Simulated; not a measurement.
# Simulated STM of Rh(111)-(2x2)-Te, hcp site, part 3 of 3

Wanted: filled- and empty-state images of Rh(111)-(2x2)-Te, hcp site.

Plane-wave DFT, PBE, built-in PAW (the session's first sound run).

So far, work function, upper face (eV): step 2 (relaxation) 4.40; step 3 (band densities for the images) 4.39.

## 5. A changed input: scf.lower_state_search = "off"

Level of this step: plane-wave DFT, PBE, built-in PAW; Tersoff-Hamann images.

Another changed input: it repeats the earlier run that gave the images with scf.lower_state_search to off; its output block differs too.

input.yaml

```yaml
crystal:
  lattice:
    - [5.374011537, 0.0, 0.0]
    - [2.6870057685, 4.6540305113, 0.0]
    - [0.0, 0.0, 25.9790693009]
  atoms:
    - { symbol: Rh, position: [0.0, 0.0, 0.3271864708] }
    - { symbol: Rh, position: [0.0, 0.5, 0.3271864708] }
    - { symbol: Rh, position: [0.5, 0.0, 0.3271864708] }
    - { symbol: Rh, position: [0.5, 0.5, 0.3271864708] }
    - { symbol: Rh, position: [0.1666666667, 0.1666666667, 0.4116364177] }
    - { symbol: Rh, position: [0.1666666667, 0.6666666667, 0.4116364177] }
    - { symbol: Rh, position: [0.6666666667, 0.1666666667, 0.4116364177] }
    - { symbol: Rh, position: [0.6666666667, 0.6666666667, 0.4116364177] }
    - { symbol: Rh, position: [0.3333333333, 0.3333333333, 0.4962928378] }
    - { symbol: Rh, position: [0.3324291488, 0.8337854256, 0.4964849629] }
    - { symbol: Rh, position: [0.8337854256, 0.3324291488, 0.4964849629] }
    - { symbol: Rh, position: [0.8337854256, 0.8337854256, 0.4964849629] }
    - { symbol: Rh, position: [0.0, 0.0, 0.5790561892] }
    - { symbol: Rh, position: [-0.0072667123, 0.5036333562, 0.5826506006] }
    - { symbol: Rh, position: [0.5036333562, -0.0072667123, 0.5826506006] }
    - { symbol: Rh, position: [0.5036333562, 0.5036333562, 0.5826506006] }
    - { symbol: Te, position: [0.3333333333, 0.3333333333, 0.6606396578] }
kpoints:
  mp_grid: { grid: [12, 12, 1] }
hamiltonian:
  xc: pbe
scf:
  occupations: { method: fermi_dirac, width: 0.05 }
  convergence: { dr2_threshold: 1.0e-09 }
  n_extra_bands: 33
  lower_state_search: "off"
efield:
  axis: 3
  dipole_correction: true
  ramp_position: 0.97
  ramp_width: 0.06
output:
  band_densities: [{ e_range: [-0.7, 0] }, { e_range: [0, 0.7] }]
  write_potential: true
  write_density: true
  volumetric_format: npy
```

The run is started by

```
$ dft run input.yaml --threads 4 --pin off --max-ram 12288MiB --backend cpu --events-out ev --progress --plain --runs-dir out
```

Numbers of over 12 decimals in the logs are rounded to 6 here.

The log of the run:

```text
[...]
Crystal: 17 atoms, lattice volume = 649.758 Å³
Basis set: ecut = 420 eV, 12609 PW (Γ)
Bands: 177, of which v1, the nominal top of the filled ones, is band 144 counted from 1 (143 counted from 0)
Symmetry: 6 space group operations
[...]
k-points: 19 of 144 (time reversal used)
[...]
SCF iter   1: F=—  HF=-109422.206365 eV  |F-HF|=—  |Δ(HF+E_count)|=         —  Δρ=1.31e-2  dr2=1.98e1  ethr=1.77e-3  p=0.181 e·Å  D=5.05e-2 V/Å  ΔV_dip=-1.31 eV  dr2_dipole=8.50e0  V_vac-E_F(+/−)=3.76/5.08 eV  ⟨swp⟩=8.2  Hψ=15135  notcnv=0  defer=191
[...]
SCF iter  12: F=-109421.996909 eV  HF=-109421.996909 eV  |F-HF|=1.38e-9  |Δ(HF+E_count)|=   1.82e-8  Δρ=2.21e-7  dr2=4.40e-10  ethr=1.00e-12  p=0.106 e·Å  D=2.95e-2 V/Å  ΔV_dip=-0.77 eV  dr2_dipole=5.31e-12  V_vac-E_F(+/−)=4.39/5.16 eV  ⟨swp⟩=15.8  Hψ=12707  notcnv=0
SCF 1 converged in 12 iterations: F = -109421.996909 eV  dr2 = 4.40e-10
[...]
SCF converged after 12 iterations
Free energy (F): -109421.996909 eV
[...]
Internal energy: -109421.786576 eV  (E = F + TS)
E sigma→0 (E₀):  -109421.891742 eV
Entropy (-TS):   -0.210333 eV (-12.373 meV/atom)
Fermi energy:    5.103613 eV
Dipole field:    D = 0.029535 V/Å  (p = 0.106055 e·Å, saw-weighted, corrected)
Work function:   Φ+ = 4.3948 eV   Φ− = 5.1621 eV
[...]
--- Band table (eV; the first three rows and the last of 19) ---
  k-point 0: bands = [... 140 lower, 5.5259, 5.5259, 5.7103, 5.7176, 5.7176, 5.7718, 5.8550, 5.8550, ... 29 higher]
  k-point 1: bands = [... 140 lower, 5.4042, 5.4801, 5.5285, 5.5402, 5.6453, 5.7380, 5.7589, 5.8082, ... 29 higher]
  k-point 2: bands = [... 140 lower, 5.2859, 5.3274, 5.4497, 5.4647, 5.4694, 5.5304, 5.6102, 5.6404, ... 29 higher]
  k-point 18: bands = [... 140 lower, 4.7637, 4.8165, 4.8440, 4.8754, 5.0481, 5.1328, 5.1806, 5.2205, ... 29 higher]
--- Band densities, each state counted as filled ---
  window                                       electrons  max residual (eV)  cut levels
  e_range: [-0.7, 0]                           17.305556             2.4e-6           0
  e_range: [0, 0.7]                            19.305556             4.4e-4           0
```

Elapsed: 62 s, on 4 threads of Intel Xeon Platinum 8488C (Sapphire Rapids), shared host; peak memory 3.7 GiB; 4.1 min of CPU time.

Tip height over the top atom over a1 and a2. Constant current at the density 4.496e-05 e/Å^3, sample bias -0.7 V.

Ten even steps from '0' (2.31 Å) to '9' (3.41 Å):
```
000123455555543210
111112234444432211
222222222222222222
344433221111111223
455554432100001234
566666554210001245
677777765421001245
678888876542101245
678899887654211245
678999998765421245
678999999876532235
578899999887542224
467899999987643223
356789999987653212
245678899887654211
124567888887654210
012456777777654210
001234566666543210
```
Columns: a1 from 0 to 0.944; rows upwards: a2 from 0 to 0.944.

Tip height over the top atom over a1 and a2. Constant current at the density 7.152e-05 e/Å^3, sample bias +0.7 V.

Ten even steps from '_' (2.43 Å) to '@' (3.32 Å):
```
::::::----====++++++++++++====----::
::::::----------==========----------
----------------::::::::::::--------
==++++++====----::..........::----==
++********++==--::..________..::--==
****######****++==::..______..::==++
**####%%%%####**++==::..____..::==++
**##%%%%%%%%%%##**++==::..__..::==++
####%%@@@@@@@@%%####++==::....::==++
**##%%@@@@@@@@@@%%##**++==::::::==++
**##%%@@@@@@@@@@@@%%##**++--------++
**##%%@@@@@@@@@@@@@@%%##**==------==
++**##%%@@@@@@@@@@@@%%##**++==----==
==**##%%%%@@@@@@@@@@%%%%##**==------
--++**##%%%%@@@@@@@@%%%%##**++------
::--++**####%%%%%%%%%%####**++--::::
::::--++****############****++--::::
::::::--==++******##******++==--::::
```
Columns: a1 from 0 to 0.944; rows upwards: a2 from 0 to 0.944.

| quantity | this run | earlier run | difference |
| --- | --- | --- | --- |
| work function, upper face (eV) | 4.395 | 4.395 | -3.8e-12 |
| work function, lower face (eV) | 5.162 | 5.162 | 6.5e-12 |
| dipole along the normal (e·Å) | 0.1061 | 0.1061 | 1.4e-12 |
| decay constant at -0.7 V (Å⁻¹) | 1.229 | 1.229 | 2.3e-12 |
| corrugation at -0.7 V, setpoint from 3 Å (Å) | 1.104 | 1.104 | 1.4e-12 |
| decay constant at +0.7 V (Å⁻¹) | 1.133 | 1.133 | -1.8e-6 |
| corrugation at +0.7 V, setpoint from 3 Å (Å) | 0.8894 | 0.8894 | 1.0e-6 |

Nothing in the table moves by 0.01 in its unit (for the dipole 0.5 % and 5e-5 e·Å).

## 6. Summary of results

- work function: 4.39 eV
- filled states, sample bias -0.2 V, setpoint the mean density at 3 Å: corrugation 0.93 Å, highest over Te
- filled states, sample bias -0.2 V, setpoint the mean density at 5 Å: corrugation 0.37 Å, highest over Te
- filled states, sample bias -0.7 V, setpoint the mean density at 3 Å: corrugation 1.1 Å, highest over Te
- filled states, sample bias -0.7 V, setpoint the mean density at 5 Å: corrugation 0.48 Å, highest over Te
- filled states, sample bias -1.5 V, setpoint the mean density at 3 Å: corrugation 1.1 Å, highest over Te
- filled states, sample bias -1.5 V, setpoint the mean density at 5 Å: corrugation 0.47 Å, highest over Te
- empty states, sample bias +0.2 V, setpoint the mean density at 3 Å: corrugation 1.4 Å, highest over Te
- empty states, sample bias +0.2 V, setpoint the mean density at 5 Å: corrugation 0.66 Å, highest over Te
- empty states, sample bias +0.7 V, setpoint the mean density at 3 Å: corrugation 0.89 Å, highest over Te
- empty states, sample bias +0.7 V, setpoint the mean density at 5 Å: corrugation 0.31 Å, highest over Te
- empty states, sample bias +1.5 V, setpoint the mean density at 3 Å: corrugation 1.1 Å, highest over Te
- empty states, sample bias +1.5 V, setpoint the mean density at 5 Å: corrugation 0.39 Å, highest over Te

**Reading.** The bright spots lie over Te in the filled states and over Te in the empty states, with corrugations from 0.31 to 1.4 Å. Between 3 and 5 Å the density falls as exp(−2κz) with κ from 1.05 to 1.26 Å⁻¹, so the current drops by a factor of 8.2 to 12 per ångström. The Tersoff-Hamann model takes an s-wave tip and leaves out forces between tip and sample. The in-plane cell was held at the value typed in, not relaxed. Spin-orbit coupling is left out, which matters for the bands of elements this heavy.

[Logs are printed without paths, hosts, clocks, repeated set-up lines and the standing remarks that a program may print on its own settings, such as how far it seeks lower states.]

[Hosts, paths, dates, database ids (printed as entryN), source tags and the programs' standing remarks are cut or masked in the printed files.]
